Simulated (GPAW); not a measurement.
Entries from a set of simulations; values are calculated unless marked as measured.

```json
{"subject": "1T-ZrSe2 monolayer in an electric field", "lattice_ang": [[3.7961, -0.0, 0.0], [-1.898, 3.2875, 0.0], [0.0, 0.0, 21.1621]], "atoms": [["Se", 0.6667, 0.3333, 0.4253], ["Zr", 1.0, 1.0, 0.5], ["Se", 0.3333, 0.6667, 0.5747]], "method": "GPAW, PAW setups; slab in vacuum (and 2 further levels or steps)", "program": "GPAW 26.7.0", "settings_of_one_run": "mode pw, cutoff 400 eV, PBE, k mesh (9, 9), fermi-dirac smearing, smearing width 0.05 eV, nbands 160, dipole on, probe 6.8 Å, vac 9 Å", "cost": "10 runs, 12 min in all on 1 thread of Arm Neoverse V2, shared host (the runs of this entry)", "notes": "The layer’s cell and atoms come from the relaxation; spin-orbit coupling and temperature are left out.", "results": {"work_function_upper_and_lower_face_fermi_level_placed_in_the_gap_by_the_smearing": "5.391 and 5.396 eV", "ionisation_energy_from_the_upper_face_highest_filled_level_on_the_mesh": "5.62 eV", "electron_affinity_from_the_upper_face_lowest_empty_kohn_sham_level_on_the_mesh": "5.10 eV", "dipole_along_the_normal": "5.2e-4 e Å, near the numerical noise", "induced_dipole_per_field": "0.360 e Å per V/Å", "out_of_plane_polarisability_per_area_alpha_eps_0_a": "5.23 Å"}}
```

[Logs are printed without paths, hosts, clocks, repeated set-up lines and the standing remarks that a program may print on its own settings, such as how far it seeks lower states.]

[Hosts, paths, dates, database ids (printed as entryN), source tags and the programs' standing remarks are cut or masked in the printed files.]
